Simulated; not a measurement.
## How NiGe absorbs and reflects light

Aim: the dielectric function of NiGe, and the optical constants that follow from it.

Calculated with an electronic-structure code; DFT, PBE, plane-wave PAW, default files, scalar-relativistic, independent-particle optical response without local fields.

**1. Starting point**

The structure is orthorhombic, space group Pnma (No. 62). Conventional cell: a = 5.381 Å, b = 3.428 Å, c = 5.811 Å, α = 90.00°, β = 90.00°, γ = 90.00°. Nearest to Ge lie 6 Ni at 2.33 to 2.49 Å. Ni has 6 Ge at 2.33 to 2.49 Å nearest. Farther neighbours are not listed.

Coordinates:

```cif
data_structure
_symmetry_space_group_name_H-M 'P 1'
_symmetry_Int_Tables_number 1
_cell_length_a 5.3810
_cell_length_b 3.4280
_cell_length_c 5.8110
_cell_angle_alpha 90.000
_cell_angle_beta 90.000
_cell_angle_gamma 90.000
_cell_volume 107.19
loop_
_atom_site_label
_atom_site_type_symbol
_atom_site_fract_x
_atom_site_fract_y
_atom_site_fract_z
_atom_site_occupancy
Ge1 Ge 0.31200 0.75000 0.91700 1
Ge2 Ge 0.68800 0.25000 0.08300 1
Ge3 Ge 0.18800 0.25000 0.41700 1
Ge4 Ge 0.81200 0.75000 0.58300 1
Ni5 Ni 0.49500 0.75000 0.31000 1
Ni6 Ni 0.50500 0.25000 0.69000 1
Ni7 Ni 0.00500 0.25000 0.81000 1
Ni8 Ni 0.99500 0.75000 0.19000 1
```

**2. Ground state and bands**

The self-consistent density comes first; it also tells whether there is a gap, which decides the occupations and the need for a Drude term.

This step: DFT, PBE, plane-wave PAW, default files, scalar-relativistic, ground state.

Contents of input.yaml:

```yaml
crystal:
  lattice:
    - [5.381, 0.0, 0.0]
    - [0.0, 3.428, 0.0]
    - [0.0, 0.0, 5.811]
  atoms:
    - { symbol: Ge, position: [0.312, 0.75, 0.917] }
    - { symbol: Ge, position: [0.688, 0.25, 0.083] }
    - { symbol: Ge, position: [0.188, 0.25, 0.417] }
    - { symbol: Ge, position: [0.812, 0.75, 0.583] }
    - { symbol: Ni, position: [0.495, 0.75, 0.31], spin: 1.0 }
    - { symbol: Ni, position: [0.505, 0.25, 0.69], spin: 1.0 }
    - { symbol: Ni, position: [0.005, 0.25, 0.81], spin: 1.0 }
    - { symbol: Ni, position: [0.995, 0.75, 0.19], spin: 1.0 }
magnetization:
  spin_polarized: true
kpoints:
  mp_grid: { grid: [4, 7, 4] }
  band_path:
    path:
      - [[0.0, 0.0, 0.0], [0.0, -0.5, 0.0], [-0.5, -0.5, 0.0], [-0.5, 0.0, 0.0], [0.0, 0.0, 0.0], [0.0, 0.0, -0.5], [0.0, -0.5, -0.5], [-0.5, -0.5, -0.5], [-0.5, 0.0, -0.5], [0.0, 0.0, -0.5]]
      - [[-0.5, 0.0, 0.0], [-0.5, 0.0, -0.5]]
      - [[0.0, -0.5, -0.5], [0.0, -0.5, 0.0]]
      - [[-0.5, -0.5, 0.0], [-0.5, -0.5, -0.5]]
    npoints: 5
scf:
  occupations: { method: fermi_dirac, width: 0.05 }
  n_extra_bands: 14
hamiltonian:
  xc: pbe
  pseudopotentials: { kind: paw }
output:
  forces: true
  stress: true
  populations: true
  write_bands: true
  write_density: true
  write_potential: true
  elf: true
  volumetric_format: npy
```

Run with:

```
> dft run input.yaml --threads 4 --pin off --max-ram 8192MiB --backend cpu --events-out ev --progress --plain --runs-dir out
```

Numbers of over 12 decimals in the logs are rounded to 6 here.

What it wrote:

```text
Warning: the band count 78 (scf.n_extra_bands) hosts the net moment |M| = 4.0000 μB (N_el = 128) but caps the reachable moment at 2·n_bands − N_el = 28.0000 μB, below the 80 bands that the automatic rule leaves for it — a moment growing past the seed, or the majority channel's smearing tail, pins there with fewer empty majority states than that count leaves; raise or omit scf.n_extra_bands unless the cap is intended
scf.n_extra_bands = 14 over 64 filled bands (N_el = 128.0): the run solves 78 bands
Engine: dft, x86_64-unknown-linux-gnu
Pseudopotentials: kind: paw
Pseudopotential: Ge, paw, valence charge 14, recommended cutoff 420 eV (normal), Ge.paw
Pseudopotential: Ni, paw, valence charge 18, recommended cutoff 420 eV (normal), Ni.paw
Functional definition: PBE
  parameter kappa = 0.804
  parameter beta = 0.066725
  exchange = pbe_x(kappa = kappa, mu = beta*pi^2/3)
  correlation = pbe_c(beta = beta)
Crystal: 8 atoms, lattice volume = 107.190 Å³
Basis set: ecut = 420 eV, 2113 PW (Γ), exchange–correlation on 72×48×80 points (8 copies of the dense FFT grid, shifted against one another)
Bands: 78, of which v1, the nominal top of the filled ones, is band 64 counted from 1 (63 counted from 0)
Symmetry: 8 space group operations
Space group: Pnma (ITA 62), of the structure as read, at distance tolerance 4.8e-5 Å
Magnetic group: BNS 62.441 (UNI 539), of the structure as read, at distance tolerance 4.8e-5 Å
k-points: 36 of 112
Non-local potential: Ge, projectors of the file, l = 0: 2, l = 1: 2, l = 2: 3, l = 3: 1
Non-local potential: Ni, projectors of the file, l = 0: 3, l = 1: 2, l = 2: 3, l = 3: 1
PAW form: soft (Blöchl's): semilocal exchange-correlation on the pseudo side does not see the compensation charge
PAW one-centre angular grid: Ge, 590 points (default); XC on 64 Gauss nodes
PAW one-centre angular grid: Ni, 590 points (default); XC on 64 Gauss nodes
Initial density: superposition of atomic densities (chi_scale 0.1, normalization cell)
Starting moments: Σ|m| = 4 μB on 4 of 8 sites
Initial wavefunctions: pseudopotential atomic-orbital guess
Functional: x = pbe(κ = 0.804, μ = 0.219515), c = pbe(β = 0.066725)
iter 1 solved again at ethr=8.77e-4 eV; its pass at ethr=3.10e-3 eV (dr2=1.12e0 eV) is discarded
SCF iter   1: F=—  HF=-40535.092625 eV  |F-HF|=—  |Δ(HF+E_count)|=         —  Δρ=8.95e-2 (↑8.95e-2 ↓7.72e-2)  dr2=1.13e0  dr2_m=6.44e0  M=0.208 μB ∫|m|=0.561 μB  β_m=0.30  ethr=8.77e-4  ⟨swp⟩=1.6  Hψ=23963  notcnv=0
Mixer restart at iter 1: flushing history
preconditioner: auto → Kerker (q_TF=auto, 2.810 Å⁻¹)  [metal: Δε(μ)=0.025 eV  Ē_g=16.526 eV  σ=0.050 eV  W_gap=0.12  n_scr=38 (ndim 8)  ℏωp=35.1 eV  f_vac=0.000  D(μ)=2.39/eV (n_scr^D=10)]
spin=Collinear: Kerker preconditioning applied to the charge; magnetization (m = ρ↑ − ρ↓) channel mixes plain (no charge-response kernel on spin).
SCF iter   2: F=—  HF=-40536.388268 eV  |F-HF|=—  |Δ(HF+E_count)|=    1.30e0  Δρ=7.71e-2 (↑4.70e-2 ↓7.71e-2)  dr2=1.93e0  dr2_m=3.56e0  M=0.122 μB ∫|m|=0.403 μB  β_m=0.65  ethr=8.77e-4  ⟨swp⟩=2.3  Hψ=7270  notcnv=0
SCF iter   3: F=—  HF=-40541.043589 eV  |F-HF|=—  |Δ(HF+E_count)|=    4.66e0  Δρ=2.77e-2 (↑2.77e-2 ↓2.00e-2)  dr2=5.28e-1  dr2_m=4.51e-1  M=0.039 μB ∫|m|=0.181 μB  β_m=0.79  ethr=8.77e-4  ⟨swp⟩=3.2  Hψ=11960  notcnv=0  defer=188
SCF iter   4: F=—  HF=-40541.543466 eV  |F-HF|=—  |Δ(HF+E_count)|=   5.00e-1  Δρ=2.11e-2 (↑2.02e-2 ↓2.11e-2)  dr2=1.70e0  dr2_m=3.03e-4  M=-0.000 μB ∫|m|=0.026 μB  β_m=0.73  ethr=4.12e-4  ⟨swp⟩=2.7  Hψ=11557  notcnv=0  defer=408
SCF iter   5: F=—  HF=-40541.232516 eV  |F-HF|=—  |Δ(HF+E_count)|=   3.11e-1  Δρ=4.39e-3 (↑4.39e-3 ↓3.19e-3)  dr2=3.37e-2  dr2_m=5.50e-4  M=0.002 μB ∫|m|=0.012 μB  β_m=0.85  ethr=4.12e-4  ⟨swp⟩=3.5  Hψ=9951  notcnv=0  defer=408
SCF iter   6: F=—  HF=-40541.250596 eV  |F-HF|=—  |Δ(HF+E_count)|=   1.81e-2  Δρ=4.93e-3 (↑4.93e-3 ↓4.76e-3)  dr2=5.51e-2  dr2_m=7.60e-6  M=0.000 μB ∫|m|=0.003 μB  β_m=0.85  ethr=2.63e-5  ⟨swp⟩=2.0  Hψ=10390  notcnv=0  defer=412
SCF iter   7: F=—  HF=-40541.246058 eV  |F-HF|=—  |Δ(HF+E_count)|=   4.54e-3  Δρ=7.22e-4 (↑3.88e-4 ↓7.22e-4)  dr2=8.67e-4  dr2_m=1.23e-4  M=-0.001 μB ∫|m|=0.003 μB  β_m=0.92  ethr=2.63e-5  ⟨swp⟩=2.0  Hψ=9668  notcnv=0  defer=412
SCF iter   8: F=—  HF=-40541.246369 eV  |F-HF|=—  |Δ(HF+E_count)|=   3.11e-4  Δρ=2.56e-4 (↑2.56e-4 ↓1.99e-4)  dr2=2.17e-4  dr2_m=1.51e-6  M=-0.000 μB ∫|m|=0.001 μB  β_m=0.96  ethr=6.77e-7  ⟨swp⟩=2.2  Hψ=9116  notcnv=0  defer=412
SCF iter   9: F=—  HF=-40541.246371 eV  |F-HF|=—  |Δ(HF+E_count)|=   1.65e-6  Δρ=7.46e-5 (↑6.73e-5 ↓7.46e-5)  dr2=1.86e-5  dr2_m=2.06e-8  M=-0.000 μB ∫|m|=0.000 μB  β_m=0.98  ethr=1.69e-7  ⟨swp⟩=2.2  Hψ=7120  notcnv=0  defer=412
SCF iter  10: F=—  HF=-40541.246370 eV  |F-HF|=—  |Δ(HF+E_count)|=   1.01e-6  Δρ=1.53e-5 (↑1.53e-5 ↓1.53e-5)  dr2=9.30e-7  dr2_m=4.78e-11  M=0.000 μB ∫|m|=0.000 μB  β_m=0.98  ethr=1.45e-8  ⟨swp⟩=2.0  Hψ=7528  notcnv=0  defer=412
SCF iter  11: F=—  HF=-40541.246370 eV  |F-HF|=—  |Δ(HF+E_count)|=   1.93e-8  Δρ=1.01e-5 (↑9.84e-6 ↓1.01e-5)  dr2=3.22e-7  dr2_m=3.27e-11  M=0.000 μB ∫|m|=0.000 μB  β_m=0.97  ethr=7.27e-10  ⟨swp⟩=2.1  Hψ=8803  notcnv=0  defer=412
SCF iter  12: F=—  HF=-40541.246370 eV  |F-HF|=—  |Δ(HF+E_count)|=   3.30e-8  Δρ=2.15e-6 (↑2.14e-6 ↓2.15e-6)  dr2=1.41e-8  dr2_m=1.99e-13  M=0.000 μB ∫|m|=0.000 μB  β_m=0.91  ethr=2.52e-10  ⟨swp⟩=2.0  Hψ=6561  notcnv=0  defer=412
SCF iter  13: F=-40541.246370 eV  HF=-40541.246370 eV  |F-HF|=7.73e-9  |Δ(HF+E_count)|=   1.48e-9  Δρ=1.61e-6 (↑1.57e-6 ↓1.61e-6)  dr2=8.05e-9  dr2_m=3.46e-13  M=-0.000 μB ∫|m|=0.000 μB  ethr=1.10e-11  ⟨swp⟩=10.4  Hψ=34865  notcnv=0
SCF 1 converged in 13 iterations: F = -40541.246370 eV  dr2 = 8.05e-9
  greatest PAW one-centre occupation: 1.001 electrons in one spin orbital (limit 2), on the Ni atom at site 7 (counted from 0), in its partial waves of l = 1
WARN: the starting moments were not kept: the SCF closed with an absolute magnetisation of 6.6e-7 μB, where they sum to 4 μB in size (4 sites). That is at most 0.1 of that sum. Measured as dr2_m measures the in/out step, that magnetisation stands 1.5e-13 eV from none, at or under the dr2_threshold of 1.0e-7 eV: it is no larger than a step whose dr2_m would equal this threshold. The system may hold no moment; this SCF [...]
NSCF: frozen V_eff on 64 k-points
SCF converged after 13 iterations
Magnetization: -0.0000 μB (64.0000 up, 64.0000 down)
Absolute magnetization: 0.0000 μB (∫|ρ↑−ρ↓|, with the PAW one-centre terms)
Spin contamination: 0.0000 ħ² per cell (⟨S²⟩ above its minimum at these occupations)
Per-site moments (μB) at R_I (Å): [(8.961706765165453e-9, 0.960899), (8.961706647251684e-9, 0.960899), (8.961706448693325e-9, 0.960899), (8.961706478541231e-9, 0.960899), (-1.0044913448178614e-7, 0.960899), (-1.0044913442409228e-7, 0.960899), (-1.0044913436917239e-7, 0.960899), (-1.0044913461503574e-7, 0.960899)]
Free energy (F): -40541.246370 eV
Harris-Foulkes:  -40541.246370 eV  (|F-HF|=7.73e-9)
Internal energy: -40541.230391 eV  (E = F + TS)
E sigma→0 (E₀):  -40541.238380 eV
Entropy (-TS):   -0.015979 eV (-1.997 meV/atom)
Fermi energy:    15.487038 eV
--- Per-component energies (eV) ---
  E_band       = -1568.392466
  E_kinetic    = 1589.530790
  E_local      = -23414.864729  (includes V_loc(G=0)·N_el)
  E_nonlocal   = 4225.588550
  E_hartree    = 10053.442629
  E_xc         = -646.208872
  E_vxc        = -702.507006  (∫ρ·V_xc dr)
  E_paw        = -14609.562162  (= ΣΔE_a)
  E_vpaw       = -3373.042522  (= ΣTr[D̂ρ^β])
  E_aug_tail   = 0.003486  (compensation charges beyond the density's cutoff)
  E_ewald      = -17739.160084
  E_smearing   = -0.015979  (= −TS)
  E_closure    = 0.000000  (closes the sum)
  Σ components = -40541.246370   (vs F -40541.246370, Δ=0.00e0)
--- Forces (eV/Å), atoms counted from 1 ---
  atom   1  Ge    -0.05112683     0.00000000    -0.14403907
  atom   2  Ge     0.05112683     0.00000000     0.14403907
  atom   3  Ge     0.05112683     0.00000000    -0.14403907
  atom   4  Ge    -0.05112683     0.00000000     0.14403907
  atom   5  Ni    -0.07384997     0.00000000     0.04228902
  atom   6  Ni     0.07384997     0.00000000    -0.04228902
  atom   7  Ni     0.07384997     0.00000000     0.04228902
  atom   8  Ni    -0.07384997     0.00000000    -0.04228902
  max |Σ_I F_I| component: 6.94e-18 eV/Å
--- Stress (GPa, compression-positive) ---
        4.205976       0.000000       0.000000
        0.000000       2.509824       0.000000
        0.000000       0.000000       3.881660
  P = ⅓ Tr σ = 3.5325 GPa (35.325 kbar)
--- Band table (eV; the first three rows and the last of 72) ---
  k-point 0 ↑: bands = [... 60 lower, 13.8494, 14.4552, 14.6581, 14.7886, 16.1617, 16.2789, 19.5482, 19.7042, ... 10 higher]
  k-point 1 ↑: bands = [... 60 lower, 14.1838, 14.1873, 14.7312, 15.5008, 16.5273, 16.8054, 18.2316, 18.9390, ... 10 higher]
  k-point 2 ↑: bands = [... 60 lower, 14.2041, 14.2041, 15.2925, 15.2925, 16.7705, 16.7705, 18.1781, 18.1781, ... 10 higher]
  k-point 35 ↓: bands = [... 60 lower, 14.0369, 14.0369, 14.0915, 14.0915, 17.3765, 17.3765, 17.9900, 17.9900, ... 10 higher]
--- Löwdin populations: 8 sites ---
  site symbol       q [e]    m [muB]
     0     Ge     14.3468     0.0000
     1     Ge     14.3468     0.0000
     2     Ge     14.3468     0.0000
     3     Ge     14.3468     0.0000
     4     Ni     17.4742    -0.0000
     5     Ni     17.4742    -0.0000
     6     Ni     17.4742    -0.0000
     7     Ni     17.4742    -0.0000
  spilling = 0.005592 (of n_electrons = 128.000000)
```

Elapsed: 1.8 min, on 4 threads of Intel Xeon at 2.50GHz (Skylake/Cascade Lake), shared host; peak memory 0.84 GiB.

Numbers from this step:

- free energy: -40541.2464 eV
- Fermi energy: 15.49 eV
- electrons: 128
- symmetry operations: 8
- pressure: 3.532 GPa
- volume: 107.2 Å³
- gap on the path: 0 eV

There are states at the Fermi level within the smearing, so the occupations stay smeared and the carriers get a Drude term. The cell is left with a pressure of 3.5 GPa and forces up to 0.15 eV/Å, as it stands unrelaxed at this level.

Both spins together. Electronic bands along the path, in eV, zero at the Fermi level; # counts the bands kept:

| point | #53 | #54 | #55 | #56 | #57 | #58 | #59 | #60 |
| --- | --- | --- | --- | --- | --- | --- | --- | --- |
| Γ | -0.83 | -0.83 | -0.70 | -0.70 | 0.68 | 0.68 | 0.79 | 0.79 |
| 0.60 of the way | -0.81 | -0.81 | -0.59 | -0.59 | 0.20 | 0.20 | 0.46 | 0.46 |
| X | -1.18 | -1.18 | -1.18 | -1.18 | -0.48 | -0.48 | -0.48 | -0.48 |
| 0.60 of the way | -1.33 | -1.33 | -1.33 | -1.33 | 0.09 | 0.09 | 0.09 | 0.09 |
| S | -1.33 | -1.33 | -1.33 | -1.33 | 0.36 | 0.36 | 0.36 | 0.36 |
| 0.40 of the way | -0.94 | -0.94 | -0.94 | -0.94 | 0.97 | 0.97 | 0.97 | 0.97 |
| Y | 0.72 | 0.72 | 0.72 | 0.72 | 1.62 | 1.62 | 1.62 | 1.62 |
| 0.40 of the way | -0.45 | -0.45 | 0.37 | 0.37 | 1.66 | 1.66 | 2.66 | 2.66 |
| Γ | -0.83 | -0.83 | -0.70 | -0.70 | 0.68 | 0.68 | 0.79 | 0.79 |
| 0.60 of the way | -0.71 | -0.71 | 0.24 | 0.24 | 0.92 | 0.92 | 1.56 | 1.56 |
| Z | -0.19 | -0.19 | -0.19 | -0.19 | 1.28 | 1.28 | 1.28 | 1.28 |
| 0.40 of the way | -0.52 | -0.52 | -0.52 | -0.52 | 0.25 | 0.25 | 0.25 | 0.25 |
| U | -1.46 | -1.46 | -1.46 | -1.46 | 0.39 | 0.39 | 0.39 | 0.39 |
| 0.40 of the way | -1.51 | -1.51 | -1.51 | -1.51 | 1.07 | 1.07 | 1.07 | 1.07 |
| R | -1.50 | -1.50 | -1.50 | -1.50 | 2.47 | 2.47 | 2.47 | 2.47 |
| 0.40 of the way | -0.67 | -0.67 | -0.67 | -0.67 | 0.83 | 0.83 | 0.83 | 0.83 |
| T | 0.67 | 0.67 | 0.67 | 0.67 | 2.53 | 2.53 | 2.53 | 2.53 |
| 0.40 of the way | 0.01 | 0.01 | 0.01 | 0.01 | 1.91 | 1.91 | 1.91 | 1.91 |
| Z | -0.19 | -0.19 | -0.19 | -0.19 | 1.28 | 1.28 | 1.28 | 1.28 |
| jump to Y | 0.72 | 0.72 | 0.72 | 0.72 | 1.62 | 1.62 | 1.62 | 1.62 |
| 0.60 of the way | 0.83 | 0.83 | 0.83 | 0.83 | 2.12 | 2.12 | 2.12 | 2.12 |
| T | 0.67 | 0.67 | 0.67 | 0.67 | 2.53 | 2.53 | 2.53 | 2.53 |
| jump to U | -1.46 | -1.46 | -1.46 | -1.46 | 0.39 | 0.39 | 0.39 | 0.39 |
| 0.40 of the way | -1.43 | -1.43 | -1.43 | -1.43 | -0.06 | -0.06 | -0.06 | -0.06 |
| X | -1.18 | -1.18 | -1.18 | -1.18 | -0.48 | -0.48 | -0.48 | -0.48 |
| jump to S | -1.33 | -1.33 | -1.33 | -1.33 | 0.36 | 0.36 | 0.36 | 0.36 |

Electrostatic potential energy in the ac plane at fractional y = 0.250, with atoms of Ge and Ni within 0.2 Å of it. With pseudopotentials it is smooth inside the atoms' cores, unlike the true potential.

Values in eV, 16 rows by 15 columns, each cell a mean:
```
 -2   6  14  17  17  17  17  15   9  -2  -7  -3   6   9   2
-39 -23   3  15  17  17  15  14  12  11  11  12  11  -4 -31
-48 -41  -7  13  16  14   5  -4  -3   8  14  15  10 -17 -46
-47 -35  -3  14  16   7 -20 -38 -36 -12  12  16  11 -12 -42
-23 -10   8  15  15   0 -36 -48 -47 -27   8  16  15   5 -15
  8  10  13  14  14   2 -29 -46 -43 -20  10  16  16  15  11
 13   9   4   3   8   9  -5 -19 -16   2  14  17  17  17  16
 10  -5 -15 -16  -8   7  12  11  12  15  17  18  17  17  16
  3 -15 -26 -27 -18   0  13  16  17  18  18  18  18  17  15
  3 -16 -26 -28 -18   0  14  17  18  18  18  18  18  17  15
  9  -6 -16 -17 -10   7  15  17  17  17  16  17  17  17  16
 14   8   2   1   7  14  17  17  15  11   8  10  14  16  17
 17  16  14  14  15  17  17  15   7  -5 -11  -7   5  14  17
 18  18  18  18  18  18  17  12  -3 -18 -25 -20  -7  10  16
 18  18  18  18  18  18  16  10  -8 -23 -31 -25 -11   8  16
 15  16  17  18  18  18  16  12  -2 -17 -23 -19  -6  10  14
```
Atoms in or near the plane, at fractional coordinates: Ge at (0.69, 0.08), Ge at (0.19, 0.42), Ni at (0.50, 0.69), Ni at (0.00, 0.81).

Valence density in the ac plane at fractional y = 0.250, with atoms of Ge and Ni within 0.2 Å of it. It is the smooth field of the valence electrons, not physical close to the nuclei.

Ten steps, logarithmic in the rise over the least value, from '_' (0 e/Å³) to '@' (41 e/Å³), each cell a mean:
```
::..____________....::::....::
##++::________............::++
@@##--..____..::::..____..==%%
@@**::____..==##**--..__..--##
++--..____::**@@@@++..____::==
......__..::++%%%%==..______..
__..........::====::__________
..::--==::........____________
..==%%%%++..__________________
..==%%@@++..__________________
..::==++::..__________________
__........__________..________
________________..::--::..____
________________::++##**::..__
________________::**@@##--..__
________________..==##++::..__
```
Atoms in or near the plane, at fractional coordinates: Ge at (0.69, 0.08), Ge at (0.19, 0.42), Ni at (0.50, 0.69), Ni at (0.00, 0.81).

(Part 1 of 2 ends here.)

[Logs are printed without paths, hosts, clocks, repeated set-up lines and the standing remarks that a program may print on its own settings, such as how far it seeks lower states.]

[Hosts, paths, dates, database ids (printed as entryN), source tags and the programs' standing remarks are cut or masked in the printed files.]
